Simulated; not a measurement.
**Carriers in Ge (2H polytype, cell built by hand)**

How do electrons and holes move in Ge (2H polytype, cell built by hand)? Find the band edges, their curvature and the transport coefficients against doping.

Program: an electronic-structure code. Level of theory: DFT r2SCAN, scalar-relativistic, plane waves, PAW; PAW set soft_1. Results are calculated unless marked as measured.

This is not the structure that Ge takes at ambient pressure and room temperature (diamond type); it is a model or a phase of other conditions.

## Step 1: The structure

The structure is hexagonal, space group P6_3/mmc (No. 194). The conventional cell has a = 4.000 Å, b = 4.000 Å, c = 6.532 Å, α = 90.00°, β = 90.00°, γ = 120.00°. Ge has 4 Ge at 2.45 Å nearest.

## Step 2: A first look on a coarse mesh

A coarse mesh with broad smearing shows cheaply whether there is a gap and how far the cell is from rest. The later settings follow from it.

Input file input.yaml:

```yaml
crystal:
  lattice:
    - [4.0, 0.0, 0.0]
    - [-2.0, 3.464102, 0.0]
    - [0.0, 0.0, 6.531973]
  atoms:
    - { symbol: Ge, position: [0.333333, 0.666667, 0.5625] }
    - { symbol: Ge, position: [0.666667, 0.333333, 0.0625] }
    - { symbol: Ge, position: [0.333333, 0.666667, 0.9375] }
    - { symbol: Ge, position: [0.666667, 0.333333, 0.4375] }
kpoints:
  mp_grid: { grid: [6, 6, 4] }
hamiltonian:
  xc: r2scan
  pseudopotentials: { kind: paw, paw: { folder: soft_1 } }
scf:
  occupations: { method: gaussian, width: 0.1 }
output:
  forces: true
  stress: true
  eigenvalues: true
```

Started as:

```bash
$ dft run input.yaml --threads 4 --pin off --max-ram 9216MiB --backend cpu --events-out ev --progress --plain --runs-dir out
```

Numbers of over 12 decimals in the logs are rounded to 6 here.

The program printed:

```text
Warning: the atoms were moved onto the symmetric positions of the space group found under crystal.symmetry.tolerance 1.0e-5 (fractional; no operation is sought that the atoms, as they stand in a round, miss by more than twice it, and no atom is moved by as much as it), and the run uses the moved positions. Before a round's move an operation carried an atom to 4.00e-6 Å from where it should land, the largest such dist [...]
Engine: dft, x86_64-unknown-linux-gnu
Pseudopotentials: kind: paw
Pseudopotential: Ge, paw, valence charge 14, recommended cutoff 500 eV (meta_gga), soft_1/Ge.paw
Functional definition: r2SCAN
  parameter k0 = 0.174
  parameter k1 = 0.065
  parameter a1 = 4.9479
  exchange = r2scan_x(k0 = k0, k1 = k1, a1 = a1)
  correlation = r2scan_c
Crystal: 4 atoms, lattice volume = 90.510 Å³
Basis set: ecut = 500 eV, 2297 PW (Γ), exchange–correlation on 120×120×192 points (64 copies of the dense FFT grid, shifted against one another)
Bands: 34, of which v1, the nominal top of the filled ones, is band 28 counted from 1 (27 counted from 0)
Symmetry: 24 space group operations
Space group: P63/mmc (ITA 194), of the structure as read, at distance tolerance 4.5e-5 Å
k-points: 21 of 144
Non-local potential: Ge, projectors of the file, l = 0: 2, l = 1: 2, l = 2: 3, l = 3: 1
PAW form: soft (Blöchl's): semilocal exchange-correlation on the pseudo side does not see the compensation charge
PAW frozen core: Ge, regenerated for the run's functional (the file was generated under x = pbe(κ = 0.804, μ = 0.219515), c = pbe(β = 0.066725))
PAW one-centre angular grid: Ge, 590 points (default); XC on 160 Gauss nodes
Initial density: superposition of atomic densities (chi_scale 0.1, normalization cell)
Initial wavefunctions: pseudopotential atomic-orbital guess
Functional: x = r2scan, c = r2scan; τ floored in thin density (d = 2e-4 eV/Å³)
iter 1 solved again at ethr=1.75e-3 eV; its pass at ethr=3.10e-3 eV (dr2=9.83e-1 eV) is discarded
SCF iter   1: F=—  HF=-17211.407393 eV  |F-HF|=—  |Δ(HF+E_count)|=         —  Δρ=3.80e-2  dr2=9.84e-1  dr2_τ=9.48e-3  ethr=1.75e-3  ⟨swp⟩=1.0  Hψ=3594  notcnv=0
preconditioner: auto → Kerker (q_TF=auto, 2.518 Å⁻¹)  [metal: Δε(μ)=0.102 eV  Ē_g=23.450 eV  σ=0.100 eV  W_gap=0.44  n_scr=22 (ndim 8)  ℏωp=29.2 eV  f_vac=0.006  D(μ)=0.24/eV (n_scr^D=0)]
SCF iter   2: F=—  HF=-17211.491060 eV  |F-HF|=—  |Δ(HF+E_count)|=   8.37e-2  Δρ=2.52e-2  dr2=5.06e-1  dr2_τ=2.10e-3  ethr=1.75e-3  ⟨swp⟩=1.7  Hψ=741  notcnv=0
preconditioner: auto → Resta (q_TF=auto, 2.518 Å⁻¹)  ε∞=2.5  [insulator: Δε(μ)=0.172 eV  Ē_g=23.474 eV  σ=0.100 eV  W_gap=0.58  n_scr=22 (ndim 8)  ℏωp=29.2 eV  f_vac=0.010 (ignored in choosing the arm: the first look at the density read no void)  D(μ)=0.22/eV (n_scr^D=0)  ε∞_Penn≈2.5]
SCF iter   3: F=—  HF=-17211.552071 eV  |F-HF|=—  |Δ(HF+E_count)|=   6.10e-2  Δρ=3.79e-3  dr2=2.95e-2  dr2_τ=1.36e-4  ethr=9.03e-4  ⟨swp⟩=2.1  Hψ=842  notcnv=0
SCF iter   4: F=—  HF=-17211.548506 eV  |F-HF|=—  |Δ(HF+E_count)|=   3.56e-3  Δρ=2.49e-3  dr2=4.67e-3  dr2_τ=3.55e-5  ethr=5.27e-5  ⟨swp⟩=2.0  Hψ=1408  notcnv=0
SCF iter   5: F=—  HF=-17211.550224 eV  |F-HF|=—  |Δ(HF+E_count)|=   1.72e-3  Δρ=3.38e-4  dr2=1.24e-4  dr2_τ=2.79e-6  ethr=8.34e-6  ⟨swp⟩=2.0  Hψ=1303  notcnv=0
SCF iter   6: F=—  HF=-17211.550302 eV  |F-HF|=—  |Δ(HF+E_count)|=   7.81e-5  Δρ=8.59e-5  dr2=7.27e-6  dr2_τ=8.42e-8  ethr=2.21e-7  ⟨swp⟩=2.0  Hψ=891  notcnv=0
SCF iter   7: F=—  HF=-17211.550308 eV  |F-HF|=—  |Δ(HF+E_count)|=   5.78e-6  Δρ=1.17e-5  dr2=1.06e-7  dr2_τ=1.08e-9  ethr=1.30e-8  ⟨swp⟩=3.0  Hψ=1311  notcnv=0
SCF iter   8: F=-17211.550308 eV  HF=-17211.550308 eV  |F-HF|=4.11e-10  |Δ(HF+E_count)|=   7.31e-8  Δρ=1.23e-6  dr2=8.91e-10  dr2_τ=1.43e-11  ethr=1.79e-10  ⟨swp⟩=5.4  Hψ=2572  notcnv=0
SCF 1 converged in 8 iterations: F = -17211.550308 eV  dr2 = 8.91e-10
  greatest PAW one-centre occupation: 0.998 electrons in one spin orbital (limit 2), on the Ge atom at site 3 (counted from 0), in its partial waves of l = 2
SCF converged after 8 iterations
Free energy (F): -17211.550308 eV
Harris-Foulkes:  -17211.550308 eV  (|F-HF|=4.11e-10)
Internal energy: -17211.549204 eV  (E = F + TS)
E sigma→0 (E₀):  -17211.549756 eV
Entropy (-TS):   -0.001105 eV (-0.276 meV/atom)
Fermi energy:    8.552297 eV
--- Per-component energies (eV) ---
  E_band       = -637.320882
  E_kinetic    = 370.297365
  E_local      = -9019.707257  (includes V_loc(G=0)·N_el)
  E_nonlocal   = 873.974547
  E_hartree    = 4305.101433
  E_xc         = -263.604888
  E_vxc        = -273.465508  (∫ρ·V_xc dr)
  E_paw        = -8105.970809  (= ΣΔE_a)
  E_vpaw       = -1212.922093  (= ΣTr[D̂ρ^β])
  E_aug_tail   = -0.000017  (compensation charges beyond the density's cutoff)
  E_vtau       = 14.297512  (kinetic-family band-sum trace: ∫τ·v_τ [+ j·A + Jᵃ·Aᵃ] dr)
  E_ewald      = -5367.296534
  E_core_change = -4.343043  (= ΣΔE_core)
  E_smearing   = -0.001105  (= −TS)
  E_closure    = -0.000000  (closes the sum)
  Σ components = -17211.550308   (vs F -17211.550308, Δ=0.00e0)
--- Forces (eV/Å), atoms counted from 1 ---
  atom   1  Ge    -0.00000000     0.00000000    -0.03626723
  atom   2  Ge    -0.00000000    -0.00000000    -0.03626723
  atom   3  Ge     0.00000000     0.00000000     0.03626723
  atom   4  Ge     0.00000000    -0.00000000     0.03626723
  max |Σ_I F_I| component: 4.63e-18 eV/Å
--- Stress (GPa, compression-positive) ---
        0.077756       0.000000       0.000000
        0.000000       0.077756       0.000000
        0.000000       0.000000       1.562788
  P = ⅓ Tr σ = 0.5728 GPa (5.728 kbar)
--- Band table (eV; the first three rows and the last of 21) ---
  k-point 0: bands = [... 24 lower, 6.7758, 8.2793, 8.5212, 8.5231, 8.5231, 8.9359, 10.7860, 10.7860, ... 2 higher]
  k-point 1: bands = [... 24 lower, 6.9544, 6.9544, 8.1278, 8.1278, 8.7338, 10.0385, 11.1855, 11.1855, ... 2 higher]
  k-point 2: bands = [... 24 lower, 7.4544, 7.4544, 7.4544, 7.4544, 9.3409, 9.3409, 11.9801, 11.9801, ... 2 higher]
  k-point 20: bands = [... 24 lower, 3.9346, 3.9346, 6.3001, 6.3001, 10.0261, 10.0261, 12.9228, 12.9228, ... 2 higher]
```

Elapsed: 4.3 s, on 4 threads of Intel Xeon at 2.50GHz (Skylake/Cascade Lake), shared host; peak memory 0.61 GiB; 15 s of CPU time.

In the SCF lines HF is the Harris–Foulkes energy and dr2 the Hartree energy of the density residual, in eV; the loop may stop once dr2 is under the threshold and the program's other checks hold. Hψ counts applications of the Hamiltonian.

This step gave:

```yaml
free_energy: -17211.5503 eV
energy_at_zero_smearing: -17211.5498 eV
smearing_term_ts: 0.001105 eV
pressure: 0.5728 GPa
energy_per_atom: -4302.8874 eV
volume_per_atom: 22.63 Å³/atom
gap_on_the_ground_state_mesh: 0 eV
```

The cell starts near rest (0.6 GPa), and the mesh shows no gap.

## Step 3: Relaxation, k-mesh 12×12×8, smearing width 0.1 eV

Band edges move by tens of meV for each per cent of volume, so cell and ions are relaxed before anything is read from the bands.

Changes to input.yaml since step 2:

```diff
@@ -11,3 +11,3 @@
 kpoints:
-  mp_grid: { grid: [6, 6, 4] }
+  mp_grid: { grid: [12, 12, 8] }
 hamiltonian:
@@ -21 +21,6 @@
   eigenvalues: true
+relax:
+  adjacent_minimum: "off"
+  f_tol: 0.005
+  max_steps: 80
+  cell: { stress_tol: 0.05 }
```

The program printed:

```text
[...]
Crystal: 4 atoms, lattice volume = 90.510 Å³
Basis set: ecut = 500 eV, 2297 PW (Γ), exchange–correlation on 120×120×192 points (64 copies of the dense FFT grid, shifted against one another)
Bands: 34, of which v1, the nominal top of the filled ones, is band 28 counted from 1 (27 counted from 0)
Symmetry: 24 space group operations
[...]
k-points: 95 of 1152
[...]
SCF iter   9: F=-17211.585783 eV  HF=-17211.585783 eV  |F-HF|=8.65e-9  |Δ(HF+E_count)|=   8.86e-8  Δρ=4.57e-6  dr2=2.37e-8  dr2_τ=2.06e-10  ethr=1.79e-10  ⟨swp⟩=5.4  Hψ=13113  notcnv=0
SCF 1 converged in 9 iterations: F = -17211.585783 eV  dr2 = 2.37e-8
[...]
relax step   1: F+E_penalty+E_count = -17211.58578277 eV  Δ(F+E_penalty+E_count) = +0.000e0 eV  max|allowed force component| = 3.539e-2 eV/Å  Δτ_max = 0.0000 Å  P = +0.587 GPa  Ω = 90.510 Å³  (9 SCF iters, dr2 threshold 1.00e-7 eV, accepted)
Crystal: 4 atoms, lattice volume = 91.150 Å³
Basis set: ecut = 500 eV, 2311 PW (Γ), exchange–correlation on 120×120×192 points (64 copies of the dense FFT grid, shifted against one another)
[...]
SCF iter   6: F=-17211.587891 eV  HF=-17211.587891 eV  |F-HF|=2.65e-9  |Δ(HF+E_count)|=   4.73e-8  Δρ=5.14e-6  dr2=2.30e-8  dr2_τ=2.02e-10  ethr=7.14e-10  ⟨swp⟩=3.4  Hψ=12433  notcnv=0
SCF 2 converged in 6 iterations: F = -17211.587891 eV  dr2 = 2.30e-8
[...]
relax step   2: F+E_penalty+E_count = -17211.58789075 eV  Δ(F+E_penalty+E_count) = -2.108e-3 eV  max|allowed force component| = 1.162e-1 eV/Å  Δτ_max = 0.0110 Å  P = +0.021 GPa  Ω = 91.150 Å³  energy of the carried Pulay correction = -9.509e-5 eV  (6 SCF iters, dr2 threshold 4.00e-7 eV, accepted)
Crystal: 4 atoms, lattice volume = 91.145 Å³
[...]
SCF iter   5: F=-17211.591037 eV  HF=-17211.591037 eV  |F-HF|=1.21e-7  |Δ(HF+E_count)|=   1.83e-7  Δρ=8.41e-6  dr2=5.68e-8  dr2_τ=8.15e-10  ethr=7.14e-10  ⟨swp⟩=3.3  Hψ=13260  notcnv=0
SCF 3 converged in 5 iterations: F = -17211.591037 eV  dr2 = 5.68e-8
relax step   3: F+E_penalty+E_count = -17211.59103734 eV  Δ(F+E_penalty+E_count) = -3.147e-3 eV  max|allowed force component| = 2.232e-2 eV/Å  Δτ_max = 0.0071 Å  P = +0.048 GPa  Ω = 91.145 Å³  energy of the carried Pulay correction = -9.433e-5 eV  (5 SCF iters, dr2 threshold 4.00e-7 eV, accepted)
[...]
relax step   4: F+E_penalty+E_count = -17211.59107991 eV  Δ(F+E_penalty+E_count) = -4.257e-5 eV  max|allowed force component| = 4.649e-3 eV/Å  Δτ_max = 0.0008 Å  P = +0.009 GPa  Ω = 91.197 Å³  energy of the carried Pulay correction = -1.021e-4 eV  (3 SCF iters, dr2 threshold 3.40e-8 eV, accepted)
Basis set: ecut = 500 eV, 2311 PW (Γ), exchange–correlation on 120×120×200 points (64 copies of the dense FFT grid, shifted against one another)
[...]
SCF iter   5: F=-17211.591186 eV  HF=-17211.591186 eV  |F-HF|=7.28e-12  |Δ(HF+E_count)|=   2.27e-9  Δρ=1.31e-7  dr2=1.93e-11  dr2_τ=2.85e-13  ethr=1.00e-12  ⟨swp⟩=4.6  Hψ=12004  notcnv=0
SCF 5 converged in 5 iterations: F = -17211.591186 eV  dr2 = 1.93e-11
relax step   5: F+E_penalty+E_count = -17211.59118583 eV  Δ(F+E_penalty+E_count) = -1.059e-4 eV  max|allowed force component| = 4.684e-3 eV/Å  Δτ_max = 0.0000 Å  P = +0.010 GPa  Ω = 91.197 Å³  stress off target by 3.80e-2 GPa  SCF on the basis re-selected at this cell (its energy is not comparable with the rows above)  (5 SCF iters)
basis re-selected at this cell: Δ(F+E_penalty+E_count) = -1.059e-4 eV, ΔP = +0.001 GPa vs the last step (what re-selecting the basis moved, of the pressure what is left beyond the Pulay correction that the steps carried, after the strain that the cell walked since its last selection, with what the two solves' SCF thresholds leave and, on support functions, any second-order correction that the steps lacked; it is no measure of the basis error at this ecutwfc). The dense FFT grid was sized anew with the basis: this SCF ran on 30×30×50 points, the steps before it on 30×30×48, so part of this shift can come from that change (see relax.cell in the input reference). [rest of the remark cut]
SCF converged after 5 iterations
Free energy (F): -17211.591186 eV
[...]
Internal energy: -17211.591017 eV  (E = F + TS)
E sigma→0 (E₀):  -17211.591102 eV
Entropy (-TS):   -0.000168 eV (-0.042 meV/atom)
Fermi energy:    8.489605 eV
[...]
--- Forces (eV/Å), atoms counted from 1 ---
  atom   1  Ge    -0.00000000    -0.00000000    -0.00468443
  atom   2  Ge    -0.00000000     0.00000000    -0.00468443
  atom   3  Ge     0.00000000    -0.00000000     0.00468443
  atom   4  Ge    -0.00000000     0.00000000     0.00468443
  max |Σ_I F_I| component: 2.54e-17 eV/Å
--- Stress (GPa, compression-positive) ---
       -0.003557      -0.000000       0.000000
       -0.000000      -0.003557       0.000000
        0.000000       0.000000       0.037988
  P = ⅓ Tr σ = 0.0103 GPa (0.103 kbar)
--- Band table (eV; the first three rows and the last of 95) ---
  k-point 0: bands = [... 24 lower, 6.7528, 8.1326, 8.4331, 8.4331, 8.5314, 8.7193, 10.7420, 10.7420, ... 2 higher]
  k-point 1: bands = [... 24 lower, 6.7966, 7.1014, 8.3242, 8.3242, 8.5826, 9.5803, 10.8518, 10.8518, ... 2 higher]
  k-point 2: bands = [... 24 lower, 6.9258, 6.9258, 8.0568, 8.0568, 8.7348, 9.9491, 11.1300, 11.1300, ... 2 higher]
  k-point 94: bands = [... 24 lower, 3.8667, 3.8667, 6.1680, 6.1680, 9.8437, 9.8437, 12.7389, 12.7389, ... 2 higher]
--- Relaxed structure (4 steps of the walk, 4 accepted, 1 SCFs on fresh bases) ---
  F+E_penalty+E_count = -17211.59118583 eV   max|allowed force component| = 4.684e-3 eV/Å   (the final SCF, on the basis selected at the relaxed cell)
  cell:  # Å, volume = 91.1974 Å³
    - [3.994636, 0, 0.0]
    - [-1.997318, 3.459456, 0.0]
    - [0.0, 0.0, 6.599290]
  atoms:
    - { symbol: Ge, position: [0.333333, 0.666667, 0.562983] }
    - { symbol: Ge, position: [0.666667, 0.333333, 0.062983] }
    - { symbol: Ge, position: [0.333333, 0.666667, 0.937017] }
    - { symbol: Ge, position: [0.666667, 0.333333, 0.437017] }
```

It took 74 s on 4 threads; peak memory 0.81 GiB; 4.6 min of CPU time.

Step by step:

```
step  energy less that of the first step (eV)  largest force component (eV/Å)  pressure (GPa)  volume (Å³)
   1                                   0.0000                          0.0354            0.59        90.51
   2                                  -0.0021                          0.1162            0.02        91.15
   3                                  -0.0053                          0.0223            0.05        91.14
   4                                  -0.0053                          0.0046            0.01        91.20
  5*                                  -0.0054                          0.0047            0.01        91.20
```

Relaxation steps marked * repeat the geometry before them on a plane-wave basis chosen anew for their cell, so energy and pressure can jump there.

The run keeps the 24 symmetry operations that it works with, so distortions that break them were not tested.

```
conventional cell, symmetrised  before  after  change
                         a (Å)   4.000  3.995  -0.1 %
                         b (Å)   4.000  3.995  -0.1 %
                         c (Å)   6.532  6.599  +1.0 %
              volume (Å³/atom)   22.63  22.80  +0.8 %
```

Final coordinates:

```cif
data_structure
_symmetry_space_group_name_H-M 'P 1'
_symmetry_Int_Tables_number 1
_cell_length_a 3.9946
_cell_length_b 3.9946
_cell_length_c 6.5993
_cell_angle_alpha 90.000
_cell_angle_beta 90.000
_cell_angle_gamma 120.000
_cell_volume 91.20
loop_
_atom_site_label
_atom_site_type_symbol
_atom_site_fract_x
_atom_site_fract_y
_atom_site_fract_z
_atom_site_occupancy
Ge1 Ge 0.33333 0.66667 0.56298 1
Ge2 Ge 0.66667 0.33333 0.06298 1
Ge3 Ge 0.33333 0.66667 0.93702 1
Ge4 Ge 0.66667 0.33333 0.43702 1
```

Numbers from this step:

* free energy: -17211.5912 eV
* energy at zero smearing: -17211.5911 eV
* pressure: 0.01029 GPa
* energy per atom: -4302.8978 eV
* volume per atom: 22.80 Å³/atom
* VBM k: 0, 0, 0
* CBM k: 0, 0, 0
* gap on the ground-state mesh: 0.09828 eV
* direct gap on the ground-state mesh: 0.09828 eV

The relaxation ends with a largest force component of 0.0047 eV/Å and a pressure of 0.01 GPa.

## Step 4: Relaxing the structure, k-mesh 9×9×6, smearing width 0.01 eV

This relaxation starts from the cell in which the run before ended, with a plane-wave basis chosen for that cell.

input.yaml, the sections that differ from step 3:

```yaml
crystal:
  lattice:
    - [3.994635685, 0.0, 0.0]
    - [-1.9973178425, 3.4594559821, 0.0]
    - [0.0, 0.0, 6.599290498]
  atoms:
    - { symbol: Ge, position: [0.3333333333, 0.6666666667, 0.5629833952] }
    - { symbol: Ge, position: [0.6666666667, 0.3333333333, 0.0629833952] }
    - { symbol: Ge, position: [0.3333333333, 0.6666666667, 0.9370166048] }
    - { symbol: Ge, position: [0.6666666667, 0.3333333333, 0.4370166048] }
kpoints:
  mp_grid: { grid: [9, 9, 6] }
scf:
  occupations: { method: gaussian, width: 0.01 }
# hamiltonian, output, relax: as in step 3
```

The program printed:

```text
[...]
Crystal: 4 atoms, lattice volume = 91.197 Å³
Basis set: ecut = 500 eV, 2311 PW (Γ), exchange–correlation on 120×120×200 points (64 copies of the dense FFT grid, shifted against one another)
Bands: 34, of which v1, the nominal top of the filled ones, is band 28 counted from 1 (27 counted from 0)
Symmetry: 24 space group operations
[...]
k-points: 48 of 486
[...]
--- Relaxed structure (1 steps of the walk, 1 accepted, 1 SCFs on fresh bases) ---
[...]
cell:  # Å, volume = 91.1974 Å³
    - [3.994636, 0.0, 0.0]
    - [-1.997318, 3.459456, 0.0]
    - [0.0, 0.0, 6.599290498]
  atoms:
    - { symbol: Ge, position: [0.333333, 0.666667, 0.562983] }
    - { symbol: Ge, position: [0.666667, 0.333333, 0.0629833952] }
    - { symbol: Ge, position: [0.333333, 0.666667, 0.937017] }
    - { symbol: Ge, position: [0.666667, 0.333333, 0.4370166048] }
[key lines of the parts left out:]
SCF converged after 5 iterations
Free energy (F): -17211.587591 eV
Fermi energy:    8.483015 eV
P = ⅓ Tr σ = -0.0097 GPa (-0.097 kbar)
```

Elapsed: 19 s, on 4 threads; peak memory 0.7 GiB.

Little changed from the start: no atom moved by 0.005 Å and no cell edge by 0.1 %.

This step gave:

| Item | Value |
| --- | --- |
| free energy | -17211.5876 eV |
| pressure | -0.009699 GPa |
| energy per atom | -4302.8969 eV |
| gap on the ground-state mesh | 0.09823 eV |
| direct gap on the ground-state mesh | 0.09823 eV |

For the gap on the ground-state mesh, step 3 gave 0.0983 eV; this run, with k-mesh 9×9×6 and smearing width 0.01 eV, gives 0.0982 eV.

## Step 5: Tight relaxation

The runs that follow take small differences, which need a base closer to rest than an ordinary relaxation gives.

Changes to input.yaml since step 4:

```diff
@@ -23,4 +23,4 @@
   adjacent_minimum: "off"
-  f_tol: 0.005
-  max_steps: 80
-  cell: { stress_tol: 0.05 }
+  f_tol: 0.001
+  max_steps: 60
+  cell: { stress_tol: 0.01 }
```

The program printed:

```text
[...]
Crystal: 4 atoms, lattice volume = 91.197 Å³
Basis set: ecut = 500 eV, 2311 PW (Γ), exchange–correlation on 120×120×200 points (64 copies of the dense FFT grid, shifted against one another)
Bands: 34, of which v1, the nominal top of the filled ones, is band 28 counted from 1 (27 counted from 0)
Symmetry: 24 space group operations
[...]
k-points: 48 of 486
[...]
--- Relaxed structure (2 steps of the walk, 2 accepted, 1 SCFs on fresh bases) ---
[...]
cell:  # Å, volume = 91.1870 Å³
    - [3.994388, 0.0, 0.0]
    - [-1.997194, 3.459241, 0.0]
    - [0.0, 0.0, 6.599360]
  atoms:
    - { symbol: Ge, position: [0.333333, 0.666667, 0.562959] }
    - { symbol: Ge, position: [0.666667, 0.333333, 0.062959] }
    - { symbol: Ge, position: [0.333333, 0.666667, 0.937041] }
    - { symbol: Ge, position: [0.666667, 0.333333, 0.437041] }
[key lines of the parts left out:]
SCF converged after 5 iterations
Free energy (F): -17211.587593 eV
Fermi energy:    8.484132 eV
P = ⅓ Tr σ = -0.0011 GPa (-0.011 kbar)
```

Wall time 31 s (4 threads); peak memory 0.7 GiB; 1.8 min of CPU time.

Little changed from the start: no atom moved by 0.005 Å and no cell edge by 0.1 %.

Numbers from this step:

* pressure: -0.001102 GPa
* gap on the ground-state mesh: 0.09926 eV
* direct gap on the ground-state mesh: 0.09926 eV

[end of part 1 of 3]

[Launcher and loader lines and one remark on files are left out of these logs.]

[Logs are printed without paths, hosts, clocks, repeated set-up lines and the standing remarks that a program may print on its own settings, such as how far it seeks lower states.]

[Hosts, paths, dates, database ids (printed as entryN), source tags and the programs' standing remarks are cut or masked in the printed files.]
